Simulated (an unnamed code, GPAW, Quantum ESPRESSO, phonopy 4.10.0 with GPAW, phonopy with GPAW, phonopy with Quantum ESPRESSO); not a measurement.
# RbZnBr3 (Pm-3m): converging finite-displacement phonons, part 2 of 2

Which setting is enough for the force constants of RbZnBr3 (Pm-3m)?

Quantum ESPRESSO 7.5; DFT PBE, scalar-relativistic, plane waves, JTH PAW pseudopotentials (first level; the others are named where they enter).

So far, highest optical zone-centre mode (no LO-TO term) (cm⁻¹): step 5 (from forces to phonons, Quantum ESPRESSO PBE (own cell)) 116.

The structure was built from a prototype and need not be the compound's stable phase.

### Step 8. From forces to phonons, k mesh 2×2×2

Level of this step: DFT PBE, scalar-relativistic, numerical atomic orbitals (sz(dzp)), GPAW PAW setups (phonopy 4.10.0 with GPAW).

Input file phonons.py:

```python
import numpy as np
import phonopy

ph = phonopy.load('phonopy_disp.yaml', produce_fc=False, is_nac=False)
f = np.load('forces.npy')
ph.forces = f - f.mean(axis=1, keepdims=True)
ph.produce_force_constants()
ph.symmetrize_force_constants()
ph.run_qpoints([[0, 0, 0]])
print('THz', np.round(ph.qpoints.frequencies[0], 3))
ph.set_irreps([0, 0, 0], degeneracy_tolerance=0.05)
ph.show_irreps()
```

Command:

```sh
> python phonons.py
```

What it wrote:

```text
THz [-0.     0.     0.     1.002  1.002  1.002  1.251  1.251  1.251  1.798
  1.798  1.798  4.778  4.778  4.778]

-------------------------------
  Irreducible representations
-------------------------------
q-point: [0. 0. 0.]
Point group: m-3m
Point group at q-point: m-3m

Original rotation matrices:

     1         2         3         4         5         6
 --------  --------  --------  --------  --------  --------
  1  0  0  -1  0  0   0 -1  0   0  1  0  -1  0  0   1  0  0
  0  1  0   0 -1  0   1  0  0  -1  0  0   0 -1  0   0  1  0
  0  0  1   0  0 -1   0  0  1   0  0 -1   0  0  1   0  0 -1

     7         8         9        10        11        12
 --------  --------  --------  --------  --------  --------
[...]
13        14        15        16        17        18
 --------  --------  --------  --------  --------  --------
[...]
37        38        39        40        41        42
[...]
43        44        45        46        47        48
[...]
Transformation matrix:

 1.000  0.000  0.000
 0.000  1.000  0.000
[...]
C2        sgd       C3        S6        C4        S4
[...]
C3        S6        C2        sgd       C3        S6
[...]
C4        S4        C3        S6        C4        S4
[...]
C3        S6        C2        sgd       C3        S6
 --------  --------  --------  --------  --------  --------
[...]
C2        sgd       C3        S6        C4        S4
 --------  --------  --------  --------  --------  --------
[...]
0  0 -1   0  0  1   0  0 -1   0  0  1   0  0 -1   0  0  1
  0 -1  0   0  1  0  -1  0  0   1  0  0   0  1  0   0 -1  0

Character table:

  1 (   0.000): T1u
    ( 3,   0.0) ( 3, 180.0) ( 1,   0.0) ( 1, 180.0) ( 1, 180.0) ( 1,   0.0)
    ( 1,   0.0) ( 1, 180.0) ( 1, 180.0) ( 1,   0.0) ( 1, 180.0) ( 1,   0.0)
    ( 1, 180.0) ( 1,   0.0) ( 1, 180.0) ( 1,   0.0) ( 0,   0.0) ( 0,   0.0)
[...]
4 (   1.002): T2u
[...]
7 (   1.251): T1u
[...]
10 (   1.798): T1u
[...]
13 (   4.778): T1u
[...]
( 0,   0.0) ( 0,   0.0) ( 1, 180.0) ( 1,   0.0) ( 0,   0.0) ( 0,   0.0)
    ( 1, 180.0) ( 1,   0.0) ( 0,   0.0) ( 0,   0.0) ( 1,   0.0) ( 1, 180.0)
```

The highest optical mode goes from 116 cm⁻¹ in the first run to 159 cm⁻¹ in the same cell. The imaginary modes of the first level are gone.

### Step 9. The two compared: Quantum ESPRESSO PBE JTH PAW 50 (own cell) and GPAW PBE sz(dzp), k 2x2x2

Modes are matched by rank at each shared wavevector, so modes of unlike symmetry can be paired where their order differs.

Worked out from the results:

- root-mean-square difference: 37.62 cm⁻¹
- largest difference: 59.78 cm⁻¹

Mode numbers are those of the first run; the acoustic modes at Γ are left out. Frequencies side by side, by row:

| q (reciprocal lattice) | mode | Quantum ESPRESSO PBE JTH PAW 50 (own cell) (cm⁻¹) | GPAW PBE sz(dzp), k 2x2x2 (cm⁻¹) |
| --- | --- | --- | --- |
| 0 0 0 | 1 | -26.34 | 33.44 |
| 0 0 0 | 2 | -26.34 | 33.44 |
| 0 0 0 | 3 | -26.34 | 33.44 |
| 0 0 0 | 7 | 50.43 | 41.73 |
| 0 0 0 | 8 | 50.43 | 41.73 |
| 0 0 0 | 9 | 50.43 | 41.73 |
| 0 0 0 | 10 | 50.55 | 59.98 |
| 0 0 0 | 11 | 50.55 | 59.98 |
| 0 0 0 | 12 | 50.55 | 59.98 |
| 0 0 0 | 13 | 115.5 | 159.4 |
| 0 0 0 | 14 | 115.5 | 159.4 |
| 0 0 0 | 15 | 115.5 | 159.4 |

The largest difference on the solved modes is 59.8 cm⁻¹, 52 % of the first level's highest frequency, between 26i and 33 cm⁻¹ as paired by rank.

### Step 10. Displaced cells, k mesh 3×3×3

Input file forces.py:

```python
import os
import numpy as np
from ase.io import read, write
from gpaw import GPAW, FermiDirac
from glob import glob
from ase.parallel import parprint, world

def calculator(label):
    return GPAW(mode='lcao', basis='sz(dzp)', h=0.14, xc='PBE', kpts={'size': (3, 3, 3), 'gamma': True},
                occupations=FermiDirac(0.1), convergence={'density': 1e-7}, maxiter=200, txt=label + '.txt')

forces = []
for name in sorted(glob('POSCAR-*')):
    atoms = read(name, format='vasp')
    atoms.calc = calculator(name.replace('POSCAR', 'disp'))
    forces.append(atoms.get_forces())
    parprint(name, 'energy', round(atoms.get_potential_energy(), 6), 'eV  largest force', round(float(abs(forces[-1]).max()), 5), 'eV/A', flush=True)
if world.rank == 0:
    np.save('forces.npy', np.array(forces))
```

Input file POSCAR:

```
Rb Zn Br
 1.0000000000000000
     5.3232223000000003    0.0000000000000000    0.0000000000000000
     0.0000000000000000    5.3232223000000003    0.0000000000000000
     0.0000000000000000    0.0000000000000000    5.3232223000000003
 Rb  Zn  Br 
   1   1   3
Direct
  0.0000000000000000  0.0000000000000000  0.0000000000000000
  0.5000000000000000  0.5000000000000000  0.5000000000000000
  0.5000000000000000  0.5000000000000000  0.0000000000000000
  0.5000000000000000  0.0000000000000000  0.5000000000000000
  0.0000000000000000  0.5000000000000000  0.5000000000000000
```

Input file displace.py:

```python
import phonopy
from phonopy.interface.calculator import read_crystal_structure, write_supercells_with_displacements

cell, info = read_crystal_structure('POSCAR', interface_mode='vasp')
ph = phonopy.Phonopy(cell, supercell_matrix=[1, 1, 1], primitive_matrix='P')
ph.generate_displacements(distance=0.02)
write_supercells_with_displacements('vasp', ph.supercell, ph.supercells_with_displacements)
ph.save('phonopy_disp.yaml')
print(len(ph.supercells_with_displacements), 'displaced supercells of', len(ph.supercell), 'atoms')
```

Command:

```sh
> python displace.py
> mpirun -n 4 gpaw python forces.py
```

What it wrote:

```text
POSCAR-001 energy -10.31687 eV  largest force 0.01901 eV/A
POSCAR-002 energy -10.316729 eV  largest force 0.04982 eV/A
POSCAR-003 energy -10.316534 eV  largest force 0.07079 eV/A
```

The largest force components lie between 0.019 and 0.071 eV/Å.

### Step 11. Force constants by phonopy, k mesh 3×3×3

phonons.py is that of step 8.

Command:

```sh
> python phonons.py
```

What it wrote:

```text
THz [-0.     0.     0.     1.215  1.215  1.215  1.256  1.256  1.256  1.842
  1.842  1.842  4.741  4.741  4.741]

-------------------------------
  Irreducible representations
-------------------------------
q-point: [0. 0. 0.]
Point group: m-3m
Point group at q-point: m-3m

Original rotation matrices:

     1         2         3         4         5         6
 --------  --------  --------  --------  --------  --------
  1  0  0  -1  0  0   0 -1  0   0  1  0  -1  0  0   1  0  0
  0  1  0   0 -1  0   1  0  0  -1  0  0   0 -1  0   0  1  0
  0  0  1   0  0 -1   0  0  1   0  0 -1   0  0  1   0  0 -1

     7         8         9        10        11        12
 --------  --------  --------  --------  --------  --------
[...]
13        14        15        16        17        18
 --------  --------  --------  --------  --------  --------
[...]
37        38        39        40        41        42
[...]
43        44        45        46        47        48
[...]
Transformation matrix:

 1.000  0.000  0.000
 0.000  1.000  0.000
[...]
C2        sgd       C3        S6        C4        S4
[...]
C3        S6        C2        sgd       C3        S6
[...]
C4        S4        C3        S6        C4        S4
[...]
C3        S6        C2        sgd       C3        S6
 --------  --------  --------  --------  --------  --------
[...]
C2        sgd       C3        S6        C4        S4
 --------  --------  --------  --------  --------  --------
[...]
0  0 -1   0  0  1   0  0 -1   0  0  1   0  0 -1   0  0  1
  0 -1  0   0  1  0  -1  0  0   1  0  0   0  1  0   0 -1  0

Character table:

  1 (   0.000): T1u
    ( 3,   0.0) ( 3, 180.0) ( 1,   0.0) ( 1, 180.0) ( 1, 180.0) ( 1,   0.0)
    ( 1,   0.0) ( 1, 180.0) ( 1, 180.0) ( 1,   0.0) ( 1, 180.0) ( 1,   0.0)
    ( 1, 180.0) ( 1,   0.0) ( 1, 180.0) ( 1,   0.0) ( 0,   0.0) ( 0,   0.0)
[...]
4 (   1.215): Not found. Try adjusting tolerance value in IRREPS.
[...]
10 (   1.842): T1u
[...]
13 (   4.741): T1u
[...]
( 0,   0.0) ( 0,   0.0) ( 1, 180.0) ( 1,   0.0) ( 0,   0.0) ( 0,   0.0)
    ( 1, 180.0) ( 1,   0.0) ( 0,   0.0) ( 0,   0.0) ( 1,   0.0) ( 1, 180.0)
```

The highest optical mode goes from 116 cm⁻¹ in the first run to 158 cm⁻¹ in the same cell. The imaginary modes of the first level are gone.

### Step 12. Side by side: Quantum ESPRESSO PBE JTH PAW 50 (own cell) and GPAW PBE sz(dzp), k 3x3x3

Modes are paired by rank here, not by symmetry.

Worked out from the results:

```yaml
root_mean_square_difference: 40.24 cm⁻¹
largest_difference: 66.87 cm⁻¹
```

Mode numbers are those of the first run; the acoustic modes at Γ are left out. Frequencies side by side, by row:

| q (reciprocal lattice) | mode | Quantum ESPRESSO PBE JTH PAW 50 (own cell) (cm⁻¹) | GPAW PBE sz(dzp), k 3x3x3 (cm⁻¹) |
| --- | --- | --- | --- |
| 0 0 0 | 1 | -26.34 | 40.53 |
| 0 0 0 | 2 | -26.34 | 40.53 |
| 0 0 0 | 3 | -26.34 | 40.53 |
| 0 0 0 | 7 | 50.43 | 41.9 |
| 0 0 0 | 8 | 50.43 | 41.9 |
| 0 0 0 | 9 | 50.43 | 41.9 |
| 0 0 0 | 10 | 50.55 | 61.44 |
| 0 0 0 | 11 | 50.55 | 61.44 |
| 0 0 0 | 12 | 50.55 | 61.44 |
| 0 0 0 | 13 | 115.5 | 158.1 |
| 0 0 0 | 14 | 115.5 | 158.1 |
| 0 0 0 | 15 | 115.5 | 158.1 |

The largest difference on the solved modes is 66.9 cm⁻¹, 58 % of the first level's highest frequency, between 26i and 41 cm⁻¹ as paired by rank.

### Step 13. Displaced cells, k mesh 4×4×4

forces.py: that of step 10 with these lines changed.

```diff
@@ -8,3 +8,3 @@
 def calculator(label):
-    return GPAW(mode='lcao', basis='sz(dzp)', h=0.14, xc='PBE', kpts={'size': (3, 3, 3), 'gamma': True},
+    return GPAW(mode='lcao', basis='sz(dzp)', h=0.14, xc='PBE', kpts={'size': (4, 4, 4), 'gamma': True},
                 occupations=FermiDirac(0.1), convergence={'density': 1e-7}, maxiter=200, txt=label + '.txt')
```

POSCAR is that of step 10.

displace.py is that of step 10.

Command:

```sh
> python displace.py
> mpirun -n 4 gpaw python forces.py
```

What it wrote:

```text
POSCAR-001 energy -10.340159 eV  largest force 0.01889 eV/A
POSCAR-002 energy -10.340012 eV  largest force 0.04893 eV/A
POSCAR-003 energy -10.3398 eV  largest force 0.07031 eV/A
```

The largest force components lie between 0.019 and 0.070 eV/Å.

### Step 14. From forces to phonons, k mesh 4×4×4

phonons.py is that of step 11.

Command:

```sh
> python phonons.py
```

What it wrote:

```text
THz [-0.     0.     0.     1.192  1.192  1.192  1.225  1.225  1.225  1.836
  1.836  1.836  4.715  4.715  4.715]

-------------------------------
  Irreducible representations
-------------------------------
q-point: [0. 0. 0.]
Point group: m-3m
Point group at q-point: m-3m

Original rotation matrices:

     1         2         3         4         5         6
 --------  --------  --------  --------  --------  --------
  1  0  0  -1  0  0   0 -1  0   0  1  0  -1  0  0   1  0  0
  0  1  0   0 -1  0   1  0  0  -1  0  0   0 -1  0   0  1  0
  0  0  1   0  0 -1   0  0  1   0  0 -1   0  0  1   0  0 -1

     7         8         9        10        11        12
 --------  --------  --------  --------  --------  --------
[...]
13        14        15        16        17        18
 --------  --------  --------  --------  --------  --------
[...]
37        38        39        40        41        42
[...]
43        44        45        46        47        48
[...]
Transformation matrix:

 1.000  0.000  0.000
 0.000  1.000  0.000
[...]
C2        sgd       C3        S6        C4        S4
[...]
C3        S6        C2        sgd       C3        S6
[...]
C4        S4        C3        S6        C4        S4
[...]
C3        S6        C2        sgd       C3        S6
 --------  --------  --------  --------  --------  --------
[...]
C2        sgd       C3        S6        C4        S4
 --------  --------  --------  --------  --------  --------
[...]
0  0 -1   0  0  1   0  0 -1   0  0  1   0  0 -1   0  0  1
  0 -1  0   0  1  0  -1  0  0   1  0  0   0  1  0   0 -1  0

Character table:

  1 (  -0.000): T1u
    ( 3,   0.0) ( 3, 180.0) ( 1,   0.0) ( 1, 180.0) ( 1, 180.0) ( 1,   0.0)
    ( 1,   0.0) ( 1, 180.0) ( 1, 180.0) ( 1,   0.0) ( 1, 180.0) ( 1,   0.0)
    ( 1, 180.0) ( 1,   0.0) ( 1, 180.0) ( 1,   0.0) ( 0,   0.0) ( 0,   0.0)
[...]
4 (   1.192): Not found. Try adjusting tolerance value in IRREPS.
[...]
10 (   1.836): T1u
[...]
13 (   4.715): T1u
[...]
( 0,   0.0) ( 0,   0.0) ( 1, 180.0) ( 1,   0.0) ( 0,   0.0) ( 0,   0.0)
    ( 1, 180.0) ( 1,   0.0) ( 0,   0.0) ( 0,   0.0) ( 1,   0.0) ( 1, 180.0)
```

The highest optical mode goes from 116 cm⁻¹ in the first run to 157 cm⁻¹ in the same cell. The imaginary modes of the first level are gone.

### Step 15. Side by side: Quantum ESPRESSO PBE JTH PAW 50 (own cell) and GPAW PBE sz(dzp), k 4x4x4

Modes are paired by rank here, not by symmetry.

Worked out from the results:

```
root-mean-square difference : 39.75 cm⁻¹
largest difference          : 66.11 cm⁻¹
```

Mode numbers are those of the first run; the acoustic modes at Γ are left out. Frequencies side by side, by row:

| q (reciprocal lattice) | mode | Quantum ESPRESSO PBE JTH PAW 50 (own cell) (cm⁻¹) | GPAW PBE sz(dzp), k 4x4x4 (cm⁻¹) |
| --- | --- | --- | --- |
| 0 0 0 | 1 | -26.34 | 39.77 |
| 0 0 0 | 2 | -26.34 | 39.77 |
| 0 0 0 | 3 | -26.34 | 39.77 |
| 0 0 0 | 7 | 50.43 | 40.87 |
| 0 0 0 | 8 | 50.43 | 40.87 |
| 0 0 0 | 9 | 50.43 | 40.87 |
| 0 0 0 | 10 | 50.55 | 61.25 |
| 0 0 0 | 11 | 50.55 | 61.25 |
| 0 0 0 | 12 | 50.55 | 61.25 |
| 0 0 0 | 13 | 115.5 | 157.3 |
| 0 0 0 | 14 | 115.5 | 157.3 |
| 0 0 0 | 15 | 115.5 | 157.3 |

The largest difference on the solved modes is 66.1 cm⁻¹, 57 % of the first level's highest frequency, between 26i and 40 cm⁻¹ as paired by rank.

### Step 16. Displaced cells, k mesh 6×6×6

forces.py: that of step 13 with these lines changed.

```diff
@@ -8,3 +8,3 @@
 def calculator(label):
-    return GPAW(mode='lcao', basis='sz(dzp)', h=0.14, xc='PBE', kpts={'size': (4, 4, 4), 'gamma': True},
+    return GPAW(mode='lcao', basis='sz(dzp)', h=0.14, xc='PBE', kpts={'size': (6, 6, 6), 'gamma': True},
                 occupations=FermiDirac(0.1), convergence={'density': 1e-7}, maxiter=200, txt=label + '.txt')
```

POSCAR is that of step 13.

displace.py is that of step 13.

Command:

```sh
> python displace.py
> mpirun -n 4 gpaw python forces.py
```

What it wrote:

```text
POSCAR-001 energy -10.349341 eV  largest force 0.01884 eV/A
POSCAR-002 energy -10.349214 eV  largest force 0.04697 eV/A
POSCAR-003 energy -10.349003 eV  largest force 0.06786 eV/A
```

The largest force components lie between 0.019 and 0.068 eV/Å.

### Step 17. From forces to phonons, k mesh 6×6×6

phonons.py is that of step 14.

Command:

```sh
> python phonons.py
```

What it wrote:

```text
THz [-0.    -0.    -0.     1.091  1.091  1.091  1.158  1.158  1.158  1.834
  1.834  1.834  4.628  4.628  4.628]

-------------------------------
  Irreducible representations
-------------------------------
q-point: [0. 0. 0.]
Point group: m-3m
Point group at q-point: m-3m

Original rotation matrices:

     1         2         3         4         5         6
 --------  --------  --------  --------  --------  --------
  1  0  0  -1  0  0   0 -1  0   0  1  0  -1  0  0   1  0  0
  0  1  0   0 -1  0   1  0  0  -1  0  0   0 -1  0   0  1  0
  0  0  1   0  0 -1   0  0  1   0  0 -1   0  0  1   0  0 -1

     7         8         9        10        11        12
 --------  --------  --------  --------  --------  --------
[...]
13        14        15        16        17        18
 --------  --------  --------  --------  --------  --------
[...]
37        38        39        40        41        42
[...]
43        44        45        46        47        48
[...]
Transformation matrix:

 1.000  0.000  0.000
 0.000  1.000  0.000
[...]
C2        sgd       C3        S6        C4        S4
[...]
C3        S6        C2        sgd       C3        S6
[...]
C4        S4        C3        S6        C4        S4
[...]
C3        S6        C2        sgd       C3        S6
 --------  --------  --------  --------  --------  --------
[...]
C2        sgd       C3        S6        C4        S4
 --------  --------  --------  --------  --------  --------
[...]
0  0 -1   0  0  1   0  0 -1   0  0  1   0  0 -1   0  0  1
  0 -1  0   0  1  0  -1  0  0   1  0  0   0  1  0   0 -1  0

Character table:

  1 (  -0.000): T1u
    ( 3,   0.0) ( 3, 180.0) ( 1,   0.0) ( 1, 180.0) ( 1, 180.0) ( 1,   0.0)
    ( 1,   0.0) ( 1, 180.0) ( 1, 180.0) ( 1,   0.0) ( 1, 180.0) ( 1,   0.0)
    ( 1, 180.0) ( 1,   0.0) ( 1, 180.0) ( 1,   0.0) ( 0,   0.0) ( 0,   0.0)
[...]
4 (   1.091): T1u
[...]
7 (   1.158): T2u
[...]
10 (   1.834): T1u
[...]
13 (   4.628): T1u
[...]
( 0,   0.0) ( 0,   0.0) ( 1, 180.0) ( 1,   0.0) ( 0,   0.0) ( 0,   0.0)
    ( 1, 180.0) ( 1,   0.0) ( 0,   0.0) ( 0,   0.0) ( 1,   0.0) ( 1, 180.0)
```

The highest optical mode goes from 116 cm⁻¹ in the first run to 154 cm⁻¹ in the same cell. The imaginary modes of the first level are gone.

### Step 18. The two compared: Quantum ESPRESSO PBE JTH PAW 50 (own cell) and GPAW PBE sz(dzp), k 6x6x6

Modes are paired by rank here, not by symmetry.

Numbers from this step:

```yaml
root_mean_square_difference: 37.74 cm⁻¹
largest_difference: 62.74 cm⁻¹
```

Mode numbers are those of the first run; the acoustic modes at Γ are left out. Frequencies side by side, by row:

| q (reciprocal lattice) | mode | Quantum ESPRESSO PBE JTH PAW 50 (own cell) (cm⁻¹) | GPAW PBE sz(dzp), k 6x6x6 (cm⁻¹) |
| --- | --- | --- | --- |
| 0 0 0 | 1 | -26.34 | 36.4 |
| 0 0 0 | 2 | -26.34 | 36.4 |
| 0 0 0 | 3 | -26.34 | 36.4 |
| 0 0 0 | 7 | 50.43 | 38.64 |
| 0 0 0 | 8 | 50.43 | 38.64 |
| 0 0 0 | 9 | 50.43 | 38.64 |
| 0 0 0 | 10 | 50.55 | 61.18 |
| 0 0 0 | 11 | 50.55 | 61.18 |
| 0 0 0 | 12 | 50.55 | 61.18 |
| 0 0 0 | 13 | 115.5 | 154.4 |
| 0 0 0 | 14 | 115.5 | 154.4 |
| 0 0 0 | 15 | 115.5 | 154.4 |

The largest difference on the solved modes is 62.7 cm⁻¹, 54 % of the first level's highest frequency, between 26i and 36 cm⁻¹ as paired by rank.

### Step 19. The ladder

Results are set side by side.

Optical modes at the zone centre, no LO-TO term. Levels:

| level | volume (Å³/atom) | highest (cm⁻¹) | median (cm⁻¹) | lowest optical (cm⁻¹) | imaginary modes |
| --- | --- | --- | --- | --- | --- |
| Quantum ESPRESSO PBE JTH PAW 50 (own cell) | 30.17 | 115.5 | 50.5 | -26.3 | 3 |
| GPAW PBE sz(dzp), k 2x2x2 | 30.17 | 159.4 | 50.9 | 33.4 | 0 |
| GPAW PBE sz(dzp), k 3x3x3 | 30.17 | 158.1 | 51.7 | 40.5 | 0 |
| GPAW PBE sz(dzp), k 4x4x4 | 30.17 | 157.3 | 51.1 | 39.8 | 0 |
| GPAW PBE sz(dzp), k 6x6x6 | 30.17 | 154.4 | 49.9 | 36.4 | 0 |

The highest mode spans 115.5 to 159.4 cm⁻¹ over the rows.

### Step 20. Results

```yaml
space_group_after_relaxation: Pm-3m
highest_and_lowest_optical_mode_quantum_espresso_pbe_jth_paw_50_own_cell: 116 and -26 cm⁻¹
highest_and_lowest_optical_mode_gpaw_pbe_sz_dzp_k_2x2x2: 159 and 33 cm⁻¹
highest_and_lowest_optical_mode_gpaw_pbe_sz_dzp_k_3x3x3: 158 and 40 cm⁻¹
highest_and_lowest_optical_mode_gpaw_pbe_sz_dzp_k_4x4x4: 157 and 40 cm⁻¹
highest_and_lowest_optical_mode_gpaw_pbe_sz_dzp_k_6x6x6: 154 and 36 cm⁻¹
highest_optical_zone_centre_mode_no_lo_to_term_first_level: 115.5 cm⁻¹
```

In words: No other member holds the modes within 1 cm⁻¹ of k 2x2x2; the nearest moves one by 5.0 cm⁻¹, so the series doesn't show convergence. Against the plane-wave reference k 2x2x2 misses by 33 % of its highest frequency (root mean square), an offset that the series doesn't resolve (program, basis, potentials). With Quantum ESPRESSO PBE the optical modes of RbZnBr3 at the zone centre run from 26i to 116 cm⁻¹, so the structure is a saddle point at this level. Without the LO-TO term the highest polar mode is the transverse one. Only Quantum ESPRESSO PBE JTH PAW 50 (own cell) has imaginary modes at the zone centre. All members share one cell. These are harmonic frequencies at zero temperature: anharmonic shifts and linewidths and thermal expansion are left out. The structure is a hypothetical one, built on a prototype. The electrons are smeared by 0.1 eV in the forces, which acts like an electron temperature; in a metal or semimetal, modes can move by several per cent with it and with the k mesh.

[Host names and launcher messages were left out of these logs when they were recorded.]

[Logs are printed without paths, hosts, clocks, repeated set-up lines and the standing remarks that a program may print on its own settings, such as how far it seeks lower states.]

[Hosts, paths, dates, database ids (printed as entryN), source tags and the programs' standing remarks are cut or masked in the printed files.]
